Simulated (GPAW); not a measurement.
## CaS (Oldhamite): optical spectrum from first principles

Wanted: where CaS (Oldhamite) starts to absorb, how strongly, and its refractive index. The cell comes from an older database entry, whose edges can differ from later determinations, mostly by under a per cent.

Program: GPAW 26.7.0. Level of theory: DFT, PBE, plane-wave PAW (GPAW data sets), scalar-relativistic, RPA, optical limit. Results are calculated unless marked as measured.

The database entry behind the starting cell differs from later determinations by our own check (0.1 to 0.3 % short, probably kX units), so it need not match the best structure at ambient conditions.

## (1) Set-up

It takes space group Fm-3m (No. 225, cubic). The conventional cell has a = 5.686 Å, b = 5.686 Å, c = 5.686 Å, α = 90.00°, β = 90.00°, γ = 90.00°. Ca has 6 S at 2.84 Å nearest. S has 6 Ca at 2.84 Å nearest. Farther neighbours and most contacts between anions are not listed.

As a file:

```cif
data_structure
_symmetry_space_group_name_H-M 'P 1'
_symmetry_Int_Tables_number 1
_cell_length_a 4.0206
_cell_length_b 4.0206
_cell_length_c 4.0206
_cell_angle_alpha 60.000
_cell_angle_beta 60.000
_cell_angle_gamma 60.000
_cell_volume 45.96
loop_
_atom_site_label
_atom_site_type_symbol
_atom_site_fract_x
_atom_site_fract_y
_atom_site_fract_z
_atom_site_occupancy
Ca1 Ca 0.00000 0.00000 0.00000 1
S2 S 0.50000 0.50000 0.50000 1
```

## (2) Ground state

The self-consistent density comes first; it also tells whether there is a gap, which decides the occupations and the need for a Drude term.

This step: DFT, PBE, plane-wave PAW (GPAW data sets), scalar-relativistic, ground state (GPAW 26.7.0).

gs.py

```python
from ase import Atoms
from ase.dft.bandgap import bandgap
from gpaw import GPAW, PW, FermiDirac

atoms = Atoms(['Ca', 'S'],
              cell=[[0.000000000000, 2.843000000000, 2.843000000000],
                    [2.843000000000, 0.000000000000, 2.843000000000],
                    [2.843000000000, 2.843000000000, 0.000000000000]],
              scaled_positions=[[0.000000000000, 0.000000000000, 0.000000000000],
                                [0.500000000000, 0.500000000000, 0.500000000000]],
              pbc=[True, True, True])
atoms.calc = GPAW(mode=PW(500), xc='PBE', kpts={'size': (7, 7, 7), 'gamma': True},
                  occupations=FermiDirac(0.05), maxiter=150, txt='gs.txt')
print('energy (eV)', atoms.get_potential_energy())
print('Fermi level (eV)', atoms.calc.get_fermi_level())
print('valence electrons', atoms.calc.get_number_of_electrons())
print('gap (eV)', bandgap(atoms.calc, output=None)[0])
print('direct gap (eV)', bandgap(atoms.calc, direct=True, output=None)[0])
atoms.calc.write('gs.gpw')
```

Command:

```
$ OMP_NUM_THREADS=1 python gs.py
```

Numbers of over 12 decimals in the logs are rounded to 6 here.

The program printed:

```text
__  _  _
 | _ |_)|_||  |
 |__||  | ||/\| - 26.7.0

Versions:
  Python: 3.12.14
  ASE:    3.29.0
  Numpy:  2.5.5
  Scipy:  1.18.1
  Libxc:  7.0.0

Input parameters:
  mode=PW(ecut=500.0),
  kpts=MonkhorstPack(size=(7, 7, 7), gamma=True),
  maxiter=150,
  occupations=Occupations(name='fermi-dirac', width=0.05, fixmagmom=False),
  xc=XC(name='PBE')

Diagonalizing LCAO Hamiltonian
Converting LCAO to pw mode

                S

       Ca

Atoms  # Å, Bohr magnetons
|   | symbol |        x |        y |        z |    initial magnetic moments |
| 0 |     Ca | 0.000000 | 0.000000 | 0.000000 | ( 0.0000,  0.0000,  0.0000) |
| 1 |      S | 2.843000 | 2.843000 | 2.843000 | ( 0.0000,  0.0000,  0.0000) |

Unit cell  # Å
| periodic |        x |        y |        z |  lengths |    angles |
|      yes | 0.000000 | 2.843000 | 2.843000 | 4.020609 | 60.000000 |
|      yes | 2.843000 | 0.000000 | 2.843000 | 4.020609 | 60.000000 |
|      yes | 2.843000 | 2.843000 | 0.000000 | 4.020609 | 60.000000 |

Number of symmetries: 48
Symmetry operations  # r_c * U_cc + t_c -> r_c
|    | kind |            matrix            |
|  0 |  σ   |  1, 0, 0,  1, 0,-1,  1,-1, 0 |
|  1 |  C2  |  1, 0, 0,  1,-1, 0,  1, 0,-1 |
|  2 |  E   |  1, 0, 0,  0, 1, 0,  0, 0, 1 |
|  3 |  σ   |  1, 0, 0,  0, 0, 1,  0, 1, 0 |
|  4 |  C4  |  1, 0,-1,  1, 0, 0,  1,-1, 0 |
|  5 |  S6  |  1, 0,-1,  1,-1, 0,  1, 0, 0 |
|  6 |  σ   |  1, 0,-1,  0, 1,-1,  0, 0,-1 |
|  7 |  C3  |  1, 0,-1,  0, 0,-1,  0, 1,-1 |
|  8 |  S6  |  1,-1, 0,  1, 0, 0,  1, 0,-1 |
|  9 |  C4  |  1,-1, 0,  1, 0,-1,  1, 0, 0 |
| 10 |  C3  |  1,-1, 0,  0,-1, 1,  0,-1, 0 |
| 11 |  σ   |  1,-1, 0,  0,-1, 0,  0,-1, 1 |
| 12 |  σ   |  0, 1, 0,  1, 0, 0,  0, 0, 1 |
| 13 |  C4  |  0, 1, 0,  0, 1,-1, -1, 1, 0 |
| 14 |  C3  |  0, 1, 0,  0, 0, 1,  1, 0, 0 |
| 15 |  S6  |  0, 1, 0, -1, 1, 0,  0, 1,-1 |
| 16 |  C2  |  0, 1,-1,  1, 0,-1,  0, 0,-1 |
| 17 |  σ   |  0, 1,-1,  0, 1, 0, -1, 1, 0 |
| 18 |  S4  |  0, 1,-1,  0, 0,-1,  1, 0,-1 |
| 19 |  C4  |  0, 1,-1, -1, 1, 0,  0, 1, 0 |
| 20 |  C3  |  0, 0, 1,  1, 0, 0,  0, 1, 0 |
| 21 |  σ   |  0, 0, 1,  0, 1, 0,  1, 0, 0 |
| 22 |  S6  |  0, 0, 1,  0,-1, 1, -1, 0, 1 |
| 23 |  C4  |  0, 0, 1, -1, 0, 1,  0,-1, 1 |
| 24 |  S4  |  0, 0,-1,  1, 0,-1,  0, 1,-1 |
| 25 |  C3  |  0, 0,-1,  0, 1,-1,  1, 0,-1 |
| 26 |  C2  |  0, 0,-1,  0,-1, 0, -1, 0, 0 |
| 27 |  S6  |  0, 0,-1, -1, 0, 0,  0,-1, 0 |
| 28 |  S4  |  0,-1, 1,  1,-1, 0,  0,-1, 0 |
| 29 |  C4  |  0,-1, 1,  0, 0, 1, -1, 0, 1 |
| 30 |  C2  |  0,-1, 1,  0,-1, 0,  1,-1, 0 |
| 31 |  σ   |  0,-1, 1, -1, 0, 1,  0, 0, 1 |
| 32 |  C3  |  0,-1, 0,  1,-1, 0,  0,-1, 1 |
| 33 |  S6  |  0,-1, 0,  0, 0,-1, -1, 0, 0 |
| 34 |  S4  |  0,-1, 0,  0,-1, 1,  1,-1, 0 |
| 35 |  C2  |  0,-1, 0, -1, 0, 0,  0, 0,-1 |
| 36 |  C2  | -1, 1, 0,  0, 1, 0,  0, 1,-1 |
| 37 |  S6  | -1, 1, 0,  0, 1,-1,  0, 1, 0 |
| 38 |  S4  | -1, 1, 0, -1, 0, 1, -1, 0, 0 |
| 39 |  C3  | -1, 1, 0, -1, 0, 0, -1, 0, 1 |
| 40 |  S6  | -1, 0, 1,  0, 0, 1,  0,-1, 1 |
| 41 |  C2  | -1, 0, 1,  0,-1, 1,  0, 0, 1 |
| 42 |  C3  | -1, 0, 1, -1, 1, 0, -1, 0, 0 |
| 43 |  S4  | -1, 0, 1, -1, 0, 0, -1, 1, 0 |
| 44 |  C2  | -1, 0, 0,  0, 0,-1,  0,-1, 0 |
| 45 |  i   | -1, 0, 0,  0,-1, 0,  0, 0,-1 |
| 46 |  σ   | -1, 0, 0, -1, 1, 0, -1, 0, 1 |
| 47 |  C2  | -1, 0, 0, -1, 0, 1, -1, 1, 0 |

BZ-sampling:
  Number of BZ points: 343
  Number of IBZ points: 20

  Monkhorst-Pack size: [7, 7, 7]
  Monkhorst-Pack shift: [0, 0, 0]

K-points  # in reciprocal-cell coordinates
|     |                                coordinates |     weight |
|   0 | (  0.00000000,   0.00000000,   0.00000000) | 0.00291545 |
|   1 | (  0.14285714,   0.14285714,   0.00000000) | 0.01749271 |
|   2 | (  0.14285714,   0.14285714,   0.14285714) | 0.02332362 |
|   3 | (  0.28571429,   0.14285714,   0.14285714) | 0.03498542 |
|   4 | (  0.28571429,   0.28571429,   0.00000000) | 0.01749271 |
|   5 | (  0.28571429,   0.28571429,   0.14285714) | 0.06997085 |
|   6 | (  0.28571429,   0.28571429,   0.28571429) | 0.02332362 |
|   7 | (  0.42857143,  -0.28571429,  -0.28571429) | 0.03498542 |
|   8 | (  0.42857143,   0.28571429,  -0.42857143) | 0.13994169 |
|   9 | (  0.42857143,   0.28571429,  -0.28571429) | 0.06997085 |
| ... |                                            |            |
|  19 | (  0.42857143,   0.42857143,   0.42857143) | 0.02332362 |

Plane wave coefficients: 1211
Cutoff: 500.0 eV

Spin-components: 1 (collinear spins)
Bands:           9
Projectors:      10
Spin-degeneracy: 2
Datatype:        complex128

Parallelization:
  kpt:    1
  domain: 1
  band:   1

Density:
  Valence electrons: 16.0
  Components: 1
  Grid points: [21 21 21]
  Charge: 0.0  # |e|

Potential:
  Grid points: [21 21 21]

species:
  Ca:
    name:    Calcium
    id:
    Z:       20.0
    valence: 10
    core:    10
    charge:  0.0  # [|e|]
    compensation charges:
      type: gauss
      rc: 0.37  # [Å]
      lmax: 2
    cutoffs:
      filter: 2.10  # [Å]
      core: 1.17  # [Å]
    projectors
    | kind |    occ | energy [eV] | rcut [Å] |
    |   3s |  2.000 |     -47.086 |    1.175 |
    |   4s |  2.000 |      -3.766 |    1.175 |
    |   3p |  6.000 |     -28.008 |    1.154 |
    |    p |        |      -0.797 |    1.154 |
    |    d |        |       0.000 |    0.937 |

    Using partial waves for Ca as LCAO basis

  S:
    name:    Sulfur
    id:
    Z:       16.0
    valence: 6
    core:    10
    charge:  0.0  # [|e|]
    compensation charges:
      type: gauss
      rc: 0.24  # [Å]
      lmax: 2
    cutoffs:
      filter: 1.77  # [Å]
      core: 1.66  # [Å]
    projectors
    | kind |    occ | energy [eV] | rcut [Å] |
    |   3s |  2.000 |     -17.254 |    0.974 |
    |   3p |  4.000 |      -7.008 |    0.979 |
    |    s |        |       9.957 |    0.974 |
    |    p |        |      20.203 |    0.979 |
    |    d |        |       0.000 |    0.900 |

    Using partial waves for S as LCAO basis

Reference energy: -29368.489130  # eV

eigensolver:
  PPCG
  Converge bands: occupied
  niter=2

density mixing:
  MSR1-Mixer
  Pratt-step length: 0.05
  Maximum mixing coefficient: 0.75
  Old densities: 10
  SVD Regularization: 0.005
  Good broyden scale: 1.0
  Trust region scale: 1.0
  Backstep threshold: 4.0
  History deletion threshold: 6.0
  Fourier metric: weight=20.0, sigma=0.015

occupation numbers:
  Fermi-Dirac:
    width: 0.0500  # eV

poisson solver:
  ecut: 4000.0  # eV

xc functional:
  name: PBE with 2 nearest neighbor stencil

convergence criteria:
- Maximum [total energy] change in last 3 cyles: 0.0005 eV / valence electron
- Maximum integral of absolute [dens]ity change: 0.0001 electrons / valence electron
- Maximum integral of absolute [eigenst]ate change: 4e-08 eV^2 / valence electron
maximum number of iterations: 150

SCF iterations
|iter     |      energy | eigst |  dens |
|iter:   1||  -10.502089 | +0.16 |       |
|iter:   2||  -10.525203 | -1.32 | -1.16 |
|iter:   3||  -10.506017 | -1.17 | -1.19 |
|iter:   4||  -10.434296 | -2.18 | -1.46 |
|iter:   5||  -10.441801 | -3.14 | -1.76 |
|iter:   6||  -10.442197c| -4.12 | -2.37 |
|iter:   7||  -10.442213c| -4.91 | -3.22 |
|iter:   8||  -10.442217c| -6.55 | -3.61 |
|iter:   9||  -10.442217c| -7.67c| -4.36c|

Converged in 9 steps
SCF loop duration: 3.560 s (0.396 s/step)
Energy contributions relative to reference atoms: (reference = -29368.489130)

Energy contributions:
  Kinetic:          11.055973
  Coulomb:          -8.959650
  Zero:             -0.515152
  External:          0.000000
  Xc:              -12.023389
  Entropy:          -0.000000
  Spinorbit:         0.000000
  ----------------------------
  Free energy:     -10.442217
  Extrapolated:    -10.442217

dipole moment: (-18.764004, -18.764004, -18.764004)  # |e|*Ang

Fermi level: 5.794
Eigenvalues  # (at kpt = [0.000, 0.000, 0.000])
| band index |      eig [eV] | occ [0-2] |
|          0 |       -34.955 |     2.000 |
|          1 |       -15.963 |     2.000 |
|          2 |       -15.963 |     2.000 |
|          3 |       -15.963 |     2.000 |
|          4 |        -7.105 |     2.000 |
|          5 |         4.230 |     2.000 |
|          6 |         4.230 |     2.000 |
|          7 |         4.230 |     2.000 |
|          8 |         8.412 |     0.000 |

Gap: 2.890 eV
Transition (v -> c):
  (s=0, k=0, n=7, [0.00, 0.00, 0.00]) -> (s=0, k=15, n=8, [0.43, 0.43, -0.14])
Direct/indirect transitions are different
Direct gap: 3.787 eV
Transition at: (s=0, k=15, n=7, [0.43, 0.43, -0.14])

--- standard output ---
energy (eV) -10.442217
Fermi level (eV) 5.794109
valence electrons 16.0
gap (eV) 2.890367
direct gap (eV) 3.786548
```

Elapsed: 4.7 s, on 1 thread of Arm Neoverse V2, shared host; peak memory 0.13 GiB.

This step gave:

```
energy                 : -10.44 eV
Fermi energy           : 5.794 eV
gap on the k-mesh      : 2.890 eV
direct gap on the mesh : 3.787 eV
electrons              : 16
```

There is a gap, 2.89 eV on this mesh (points off the mesh can give less), so no carriers' term is needed.

## (3) Bands for the response

The response needs many more empty bands than the density does.

This step: DFT, PBE, plane-wave PAW (GPAW data sets), scalar-relativistic, bands at fixed density (GPAW 26.7.0).

nscf.py

```python
from ase.dft.bandgap import bandgap
from gpaw import GPAW, FermiDirac

calc = GPAW('gs.gpw').fixed_density(kpts={'size': (11, 11, 11), 'gamma': True}, nbands=38, convergence={'bands': 32},
                                    occupations=FermiDirac(0.001), txt='nscf.txt')
print('gap (eV)', bandgap(calc, output=None)[0])
print('direct gap (eV)', bandgap(calc, direct=True, output=None)[0])
print('top band over the Fermi level (eV)', min(calc.get_eigenvalues(kpt=k)[31] for k in range(len(calc.get_ibz_k_points()))) - calc.get_fermi_level())
calc.write('full.gpw', mode='all')
```

Command:

```
$ OMP_NUM_THREADS=1 python nscf.py
```

The program printed:

```text
Diagonalizing LCAO Hamiltonian
Converting LCAO to pw mode
convergence criteria:
- Maximum integral of absolute [eigenst]ate change: 4e-08 eV^2 / valence electron
maximum number of iterations: 150

SCF iterations
|iter     |      energy | eigst |  dens |
|iter:   1||             | +3.59 |       |
|iter:   2||             | +1.94 |       |
|iter:   3||             | +0.26 |       |
|iter:   4||             | -0.78 |       |
|iter:   5||             | -1.96 |       |
|iter:   6||             | -3.02 |       |
|iter:   7||             | -4.05 |       |
|iter:   8||             | -5.00 |       |
|iter:   9||             | -5.98 |       |
|iter:  10||             | -6.67 |       |
|iter:  11||             | -7.29 |       |
|iter:  12||             | -7.82c|       |
SCF steps: 12
  __  _  _
 | _ |_)|_||  |
 |__||  | ||/\| - 26.7.0

Versions:
  Python: 3.12.14
  ASE:    3.29.0
  Numpy:  2.5.5
  Scipy:  1.18.1
  Libxc:  7.0.0

Input parameters:
  mode=PW(ecut=500.0),
  convergence={'bands': 32},
  gpts=array([21, 21, 21]),
  kpts=MonkhorstPack(size=(11, 11, 11), gamma=True),
  maxiter=150,
  nbands=38,
  occupations=Occupations(name='fermi-dirac', width=0.001, fixmagmom=False),
  parallel={},
  xc=XC(name='PBE')

--- standard output ---
gap (eV) 2.400317
direct gap (eV) 3.203351
top band over the Fermi level (eV) 25.669931
```

Wall time 46 s (1 thread); peak memory 0.19 GiB.

Numbers from this step:

* gap on the k-mesh: 2.400 eV
* direct gap on the mesh: 3.203 eV

(Continued in part 2 of 2.)

[Machine, clock and banner lines and Python warnings are left out of the logs.]

[Logs are printed without paths, hosts, clocks, repeated set-up lines and the standing remarks that a program may print on its own settings, such as how far it seeks lower states.]

[Hosts, paths, dates, database ids (printed as entryN), source tags and the programs' standing remarks are cut or masked in the printed files.]
